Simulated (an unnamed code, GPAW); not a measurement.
**Photoemission of Si(111) with SH on 25 % of the top atoms and H on the rest**

What would XPS and angle-resolved spectra of Si(111) with SH on 25 % of the top atoms and H on the rest look like?

Method: DFT, PBE, plane-wave PAW, default files, scalar-relativistic, in the first sound run; inputs show where later runs differ, in the unnamed code and GPAW 26.7.0.

Report form: the programs' logs are mostly left out.

### 1. Set-up

The cell holds 33 atoms: 8 H, 1 S and 24 Si. Cell: a = 7.679 Å, b = 7.679 Å, c = 24.924 Å, α = 90.0°, β = 90.0°, γ = 60.0°. It derives from Si. How the cell was made: terminated face; group: SH; share of top atoms: 0.25; rest: H; oxygen in back bonds: 0; lower face: H. Regions: ad, 5 atoms (1 S and 4 H); L1, 4 atoms (4 Si); L2, 4 atoms (4 Si); L3, 4 atoms (4 Si); mid, 4 atoms (4 Si); rest, 12 atoms (8 Si and 4 H). Vacuum lies along c.

### 2. Relaxation

The cut or typed positions aren't at rest, and spectra shift with geometry, so the relaxation comes first. 12 atoms are held to stand for the bulk. A dipole correction cancels the field between unlike faces.

File input.yaml:

```yaml
crystal:
  lattice:
    - [7.6791796437, 0.0, 0.0]
    - [3.8395898218, 6.6503646517, 0.0]
    - [0.0, 0.0, 24.9237769138]
  atoms:
    - { symbol: H, position: [0.169288916, 0.0, 0.719143691] }
    - { symbol: S, position: [0.0, 0.0, 0.707106992] }
    - { symbol: H, position: [0.5, 0.0, 0.677416468] }
    - { symbol: H, position: [0.0, 0.5, 0.677416468] }
    - { symbol: H, position: [0.5, 0.5, 0.677416468] }
    - { symbol: Si, position: [0.0, 0.0, 0.622448876] }
    - { symbol: Si, position: [0.5, 0.0, 0.622448876] }
    - { symbol: Si, position: [0.0, 0.5, 0.622448876] }
[... 21 atom lines left out ...]
    - { symbol: H, position: [0.0, 0.0, 0.280856309] }
    - { symbol: H, position: [0.5, 0.0, 0.280856309] }
    - { symbol: H, position: [0.0, 0.5, 0.280856309] }
    - { symbol: H, position: [0.5, 0.5, 0.280856309] }
kpoints:
  mp_grid: { grid: [3, 3, 1] }
scf:
  occupations: { method: fermi_dirac, width: 0.02 }
  n_extra_bands: 23
hamiltonian:
  xc: pbe
  pseudopotentials: { kind: paw }
output:
  forces: true
  write_potential: true
  volumetric_format: []
efield:
  axis: 3
  dipole_correction: true
relax:
  f_tol: 0.03
  max_steps: 70
  constraints: [{ sites: [21, 22, 23, 24, 25, 26, 27, 28, 29, 30, 31, 32] }]
```

On the command line:

```bash
> dft run input.yaml --threads 8 --pin off --max-ram 24576MiB --backend cpu --events-out ev --progress --plain --runs-dir out
```

Wall time 61 s (8 threads of Arm Neoverse V2, shared host); peak memory 2.5 GiB; 7.9 min of CPU time.

The steps of the relaxation:

```
step  energy less that of the first step (eV)  largest force component (eV/Å)
   1                                   0.0000                          2.9204
   2                                  -0.4856                          1.1290
   3                                  -0.5960                          0.6095
   4                                  -0.5721                          0.4906
   5                                  -0.6128                          0.1571
   6                                  -0.6160                          0.0515
   7                                  -0.6174                          0.0329
   8                                  -0.6180                          0.2390
   9                                  -0.6190                          0.0526
  10                                  -0.6199                          0.0098
```

Relaxation step 4 was tried and not accepted.

The atoms that moved most (Å):

```
atom      dx      dy     dz  length
  H1  -0.256   0.536  0.009   0.594
  S2  -0.138  -0.092  0.088   0.187
  H5   0.002  -0.005  0.173   0.173
  H4  -0.010  -0.019  0.163   0.164
  H3  -0.017  -0.005  0.160   0.161
Si12  -0.009  -0.009  0.041   0.043
 Si9  -0.004  -0.008  0.041   0.042
Si11  -0.002  -0.003  0.041   0.041
```

Numbers from this step:

```
free energy                                                         : -16288.2018 eV
Fermi energy                                                        : 0.1513 eV
symmetry operations                                                 : 1
gap on the k-mesh                                                   : 1.108 eV
ionisation potential, upper face                                    : 4.927 eV
upper vacuum level less the lowest empty level (Kohn–Sham affinity) : 3.819 eV
ionisation potential, lower face                                    : 4.672 eV
```

The relaxation ends 19 meV an atom lower, with a largest force component of 0.0098 eV/Å on the free atoms.

### 3. Bands by layer

This is the main run. States are solved along the surface zone's path and weighed by where they lie along the normal, since photoemission sees the top layers. The cell holds 4 small cells, so the bands are unfolded.

File input.yaml:

```yaml
crystal:
  lattice:
    - [7.6791796437, 0.0, 0.0]
    - [3.8395898218, 6.6503646517, 0.0]
    - [0.0, 0.0, 24.9237769138]
  atoms:
    - { symbol: H, position: [0.0956122763, 0.0805666023, 0.7195201532] }
    - { symbol: S, position: [-0.011032861, -0.0138218755, 0.7106181297] }
    - { symbol: H, position: [0.4981358805, -0.0007147357, 0.6838516445] }
    - { symbol: H, position: [8.3092e-05, 0.497204851, 0.6839400692] }
    - { symbol: H, position: [0.5006421387, 0.4993038256, 0.6843541656] }
    - { symbol: Si, position: [-0.0001151219, -0.001149234, 0.6235454241] }
    - { symbol: Si, position: [0.4990146377, -0.0007001358, 0.6234836952] }
    - { symbol: Si, position: [6.39053e-05, 0.498290741, 0.6235838859] }
[... 21 atom lines left out ...]
    - { symbol: H, position: [0.0, 0.0, 0.280856309] }
    - { symbol: H, position: [0.5, 0.0, 0.280856309] }
    - { symbol: H, position: [0.0, 0.5, 0.280856309] }
    - { symbol: H, position: [0.5, 0.5, 0.280856309] }
kpoints:
  mp_grid: { grid: [3, 3, 1] }
scf:
  occupations: { method: fermi_dirac, width: 0.02 }
  n_extra_bands: 37
hamiltonian:
  xc: pbe
  pseudopotentials: { kind: paw }
output:
  forces: true
  write_potential: true
  volumetric_format: []
  dos:
    projected:
      site_lists:
        adsorbate: [1, 0, 2, 3, 4]
        layer_1: [5, 6, 7, 8]
        layer_2: [9, 10, 11, 12]
        layer_3: [13, 14, 15, 16]
        middle: [17, 18, 19, 20]
        other_layers: [21, 22, 23, 24, 25, 26, 27, 28, 29, 30, 31, 32]
    de: 0.05
    e_range: [-30, 12]
    method: { smearing: { sigma: 0.12, scheme: gaussian } }
  eigenstates:
    kpoints:
      - [0.33333333, -0.33333333, 0.0]
      - [0.25, -0.375, 0.0]
      - [0.16666667, -0.41666667, 0.0]
      - [0.08333333, -0.45833333, 0.0]
      - [0.0, 0.5, 0.0]
      - [-0.08333333, 0.45833333, 0.0]
      # [... 29 more points ...]
      - [0.25, 0.5, 0.0]
      - [0.29166667, -0.41666667, 0.0]
    e_range: [-8.0, 6.0]
    unfold:
      supercell_matrix: [[2, 0, 0], [0, 2, 0], [0, 0, 1]]
      layers:
        axis: 3
        edges: [0.120367, 0.393358, 0.393458, 0.608275, 0.608375, 0.880007]
efield:
  axis: 3
  dipole_correction: true
```

Run time: 2.2 min. Hardware: 8 threads; peak memory 6.9 GiB.

This step gave:

```yaml
fermi_energy: 0.1512 eV
zero_of_energy: valence-band maximum
share_of_occupied_states_in_no_projected_shell: 0.0118 of the occupied states in the window
```

A(k,E), total over k along the path and E. Zero: valence-band maximum.

Ten even steps from '_' (0.08 eV⁻¹) to '@' (6.93 eV⁻¹), each cell a mean:
```
--::::====++==++++**--::::::--++##------::............------
::::----**##**++==--**++--==**##++==------------::::--==::::
____..::::--++++******%%@@@@##++------::::::::::--==--::____
....::......::--==++++++++++++==--::::::..........--++--....
====----------------====--======--::::----......::--..::--==
__....________________::--::....::::::::--======----::......
____________________________________..::::::::::::..________
__________________________________________......____________
______________________..::....______________________________
__________________..--++++++--::..__________________________
____________..::--==++++++++++==--::::::....________________
______....::::--==++++==::--==++======----::::::::..________
....::....::--------::______..::::::::----====------::::::..
--::::--==++==::--::__________..::::::::::::::::----::::::--
::::--====::::--::..____________..--::..::::::::::--==--::::
--====--------::::................::::::::::::::::::--====--
====--::::......__________________......::::::::::::::----==
....______....______________________....__________________..
______....................................__________________
____............____________________........________________
::::::::..................................::::::::------::::
............____________________________....................
```
Columns: k along the path (Å⁻¹) from 0 to 2.58; rows upwards: E (eV) from -7.15 to 4.90.

A(k,E), top over k along the path and E. Zero: valence-band maximum.

Ten even steps from '_' (0.02 eV⁻¹) to '@' (1.38 eV⁻¹), each cell a mean:
```
==----====++++****##++========++##++====--::::::....::======
--====++********====##**++++##%%**++==--==--------::==++==--
......::----++******##@@@@@@%%++==----::::--------====::....
....::........--==++++++++++====--::::::..........--==::....
==----------::::::--====----==----::::::::......::::....--==
____________________..::--::......::::::--======--::......__
____________________________________..........::..__________
____________________________________________________________
______________________..::..________________________________
__________________..--==++++--::..__________________________
____________..::----====--==++==--::::::........____________
........::::::====++==--::--============----------::........
..::::::..::--------::........::::::::----======----::::::..
----::--==++==----::__________..--::::::::::::::::--::::----
------====--::--::..............::--::::::::::::::--==------
==++++========::::::::::::::::::::::--------==========++++==
====--::::......__________________....::::::::::::::::----==
....................____________..........__________........
........::..::::::::::::::::::::::::::::::..................
......::::--::::....................::::::::..______........
::::::::::................................::::::::::::::::::
............____________________________....................
```
Columns: k along the path (Å⁻¹) from 0 to 2.58; rows upwards: E (eV) from -7.15 to 4.90.

A(k,E), middle over k along the path and E. Zero: valence-band maximum.

Ten even steps from '_' (0.04 eV⁻¹) to '@' (3.11 eV⁻¹), each cell a mean:
```
::::--++==========++::......::==**::::::::........__..----::
..::::--**%%##**--::++--::::==**++==------------::::----::..
____..::--==++****####%%@@@@%%**==----::::::::::--==--::____
..::::......::--++************++--::::::..........--**==::..
**++================++++====++==--::::----::....::--::::==**
........______________::----....::--::::--==========::::....
__________________________________..::::::::------..________
________________________________________........____________
______________________..::::..______________________________
__________________::==++++++==::::..________________________
____________..::--==++######**==--::::::....________________
______..::::::==++****++--==******====----------::..________
::::::::..::====--==::______..--------==========--==--::::::
==------++++==----::__________..--::::::--------==--------==
::::--==--::::--::..____________::--::..::::------====--::::
::------------::::................::::::..........::------::
====--::....::..__________________..::..............::--====
....____..::..______________________..::________________....
______..::..________________________....::__________________
____..::....__________________________....::..______________
----::....................................::----------------
::......::..__________________________..::................::
```
Columns: k along the path (Å⁻¹) from 0 to 2.58; rows upwards: E (eV) from -7.15 to 4.90.

A(k,E), bottom over k along the path and E. Zero: valence-band maximum.

Values in eV⁻¹, 12 rows by 16 columns, each cell a mean:
```
0.73 0.77 1.16 1.27 1.14 1.22 0.72 0.90 1.60 0.98 0.76 0.54 0.41 0.34 0.86 0.78
0.19 0.35 0.50 0.85 1.20 1.36 1.80 1.65 0.88 0.55 0.41 0.45 0.52 0.70 0.60 0.19
0.53 0.42 0.39 0.41 0.48 0.74 0.81 0.81 0.69 0.58 0.58 0.50 0.42 0.63 0.40 0.53
0.05 0.05 0.04 0.04 0.05 0.08 0.20 0.13 0.10 0.25 0.40 0.55 0.64 0.31 0.10 0.05
0.02 0.02 0.03 0.03 0.05 0.14 0.43 0.30 0.11 0.06 0.06 0.07 0.07 0.04 0.02 0.02
0.02 0.03 0.05 0.14 0.45 0.99 1.23 1.20 0.75 0.41 0.24 0.13 0.10 0.05 0.03 0.02
0.13 0.21 0.28 0.62 0.81 0.75 0.30 0.46 0.81 0.70 0.72 0.73 0.71 0.48 0.22 0.13
0.49 0.52 0.87 0.68 0.64 0.16 0.08 0.09 0.37 0.56 0.36 0.40 0.43 0.65 0.58 0.49
1.13 1.11 0.79 0.67 0.32 0.25 0.25 0.25 0.26 0.50 0.65 0.58 0.63 0.70 1.02 1.12
0.29 0.22 0.21 0.21 0.15 0.14 0.13 0.13 0.14 0.18 0.26 0.25 0.22 0.20 0.22 0.29
0.08 0.21 0.36 0.34 0.29 0.28 0.27 0.27 0.28 0.32 0.37 0.25 0.08 0.07 0.08 0.08
0.40 0.36 0.33 0.26 0.25 0.26 0.27 0.26 0.26 0.26 0.30 0.43 0.45 0.43 0.42 0.41
```
Columns: k along the path (Å⁻¹) from 0 to 2.58; rows upwards: E (eV) from -7.15 to 4.90.

Peaks of A(k,E) at the labelled points: for each region the eleven nearest the zero at most, each over 6 % of that point's highest, less those above the energy where the solved bands run out; weight and spread sum the levels within three half widths or 0.3 eV, so near peaks share levels. Peaks of the spectral function, the first 40 of 125 rows:

```
point  weight on  E (eV)  A (1/eV)  weight near the peak  rms spread of levels (eV)
    K      total   -6.59     4.137                 2.024                      0.037
    K      total   -5.75     0.517                 0.135                      0.022
    K      total   -5.05      0.69                 0.194                          0
    K      total   -4.37     2.638                 1.978                      0.205
    K      total   -3.93     4.747                 3.057                       0.18
    K      total   -3.03     2.477                 1.102                      0.142
    K      total   -2.29     3.713                 2.084                      0.118
    K      total   -1.39     0.548                 0.254                      0.147
    K      total    2.55     4.669                 2.949                       0.14
    K      total    3.49     0.621                 0.194                      0.144
    K      total    4.49     3.464                  2.62                      0.197
    K        top   -5.75     0.289                 0.113                      0.023
    K        top   -5.05     0.362                 0.143                          0
    K        top   -3.95     1.063                 0.805                      0.235
    K        top   -3.65     0.791                 0.727                      0.183
    K        top   -3.03     0.593                 0.309                      0.196
    K        top   -2.31     0.641                 0.418                      0.168
    K        top   -1.37     0.311                 0.195                      0.147
    K        top   -1.11     0.245                 0.195                      0.147
    K        top    2.55     0.856                 0.528                      0.138
    K        top    3.51     0.226                 0.095                      0.144
    K        top    4.47     0.946                  0.73                      0.201
    K     middle   -6.59     2.466                 1.215                      0.037
    K     middle   -4.37     1.617                 1.118                      0.201
    K     middle   -3.95     1.658                 1.576                      0.275
    K     middle   -3.03      1.18                 0.492                      0.099
    K     middle   -2.29     2.316                 1.277                      0.102
    K     middle    2.53     2.652                 1.744                      0.144
    K     middle    3.45     0.234                 0.053                      0.137
    K     middle    4.49     1.274                 0.953                      0.195
    K     bottom   -6.57     1.057                 0.494                      0.009
    K     bottom   -3.91     2.044                 1.313                      0.156
    K     bottom   -3.05     0.705                 0.301                       0.13
    K     bottom   -2.29     0.763                 0.388                      0.092
    K     bottom    2.55     1.163                 0.676                      0.122
    K     bottom    3.49     0.166                 0.047                      0.145
    K     bottom    4.51     1.252                 0.937                      0.195
    Γ      total   -3.37     1.861                 1.067                      0.124
    Γ      total   -1.21     3.154                 3.112                      0.193
    Γ      total   -0.85     5.169                 4.997                      0.296
```

The DOS has structure finer than the step of the table below, so its rows give means over 1 eV, whole bins alone (the curve runs from -15.5 to 4.62 eV). Peaks (eV: height): total -6.6: 28.7, -2.3: 23.8, 3.5: 27.5, 4.3: 42.7; Si 3p -2.9: 17.3, -2.3: 21.2, -1.7: 20.9, 4.2: 21.2; Si 3s -10.6: 8.41, -9.5: 8.70, -9.0: 12.1, -6.6: 11.7; H 1s -6.5: 2.27, -5.6: 2.23, -4.0: 3.06, 3.4: 1.97; S 3p -5.1: 1.21, -3.5: 1.53, -1.9: 1.36, -1.4: 2.23.

Table of DOS by E, zero at the valence-band maximum; means over each step; values in states/eV/cell:

| E (eV) | total | Si 3p | Si 3s | H 1s | S 3p | S 3s |
| --- | --- | --- | --- | --- | --- | --- |
| -14 | 1.67 | 0.132 | 0.129 | 0.247 | 0.0337 | 1.11 |
| -13 | 0.333 | 0.0265 | 0.0258 | 0.0495 | 0.00674 | 0.222 |
| -12 | 0.151 | 0.00825 | 0.137 | 0.00346 | 1.6e-4 | 6.8e-4 |
| -11 | 3.85 | 0.724 | 2.96 | 0.116 | 0.00620 | 0.0154 |
| -10 | 7.27 | 1.83 | 5.07 | 0.273 | 0.0190 | 0.0231 |
| -9 | 8.55 | 2.35 | 5.71 | 0.374 | 0.0369 | 0.0198 |
| -8 | 5.01 | 1.46 | 2.97 | 0.464 | 0.0585 | 0.0112 |
| -7 | 9.07 | 3.91 | 4.12 | 0.766 | 0.162 | 0.00586 |
| -6 | 8.92 | 4.02 | 3.21 | 1.03 | 0.493 | 0.0356 |
| -5 | 4.48 | 1.88 | 1.04 | 0.746 | 0.582 | 0.144 |
| -4 | 14.0 | 10.0 | 1.12 | 2.13 | 0.500 | 0.0496 |
| -3 | 16.4 | 13.4 | 0.805 | 1.10 | 0.804 | 0.0495 |
| -2 | 18.6 | 16.4 | 0.689 | 0.453 | 0.813 | 0.0108 |
| -1 | 9.82 | 8.18 | 0.142 | 0.365 | 0.967 | 0.00207 |
| 0 | 1.83 | 1.76 | 6.4e-4 | 0.00119 | 0.0208 | 3.0e-4 |
| 1 | 2.05 | 1.16 | 0.559 | 0.0380 | 0.0121 | 0.00262 |
| 2 | 11.4 | 6.12 | 3.03 | 0.383 | 0.143 | 0.0283 |
| 3 | 19.3 | 10.9 | 3.35 | 1.01 | 0.232 | 0.0580 |
| 4 | 27.3 | 14.5 | 3.02 | 1.42 | 0.362 | 0.0543 |

[end of part 1 of 3]

[Logs are printed without paths, hosts, clocks, repeated set-up lines and the standing remarks that a program may print on its own settings, such as how far it seeks lower states.]

[Hosts, paths, dates, database ids (printed as entryN), source tags and the programs' standing remarks are cut or masked in the printed files.]

[Maps of the electrostatic potential energy from the unnamed code leave out the sawtooth potential of an applied field or a dipole correction, so their vacuum need not be flat; work functions include it.]
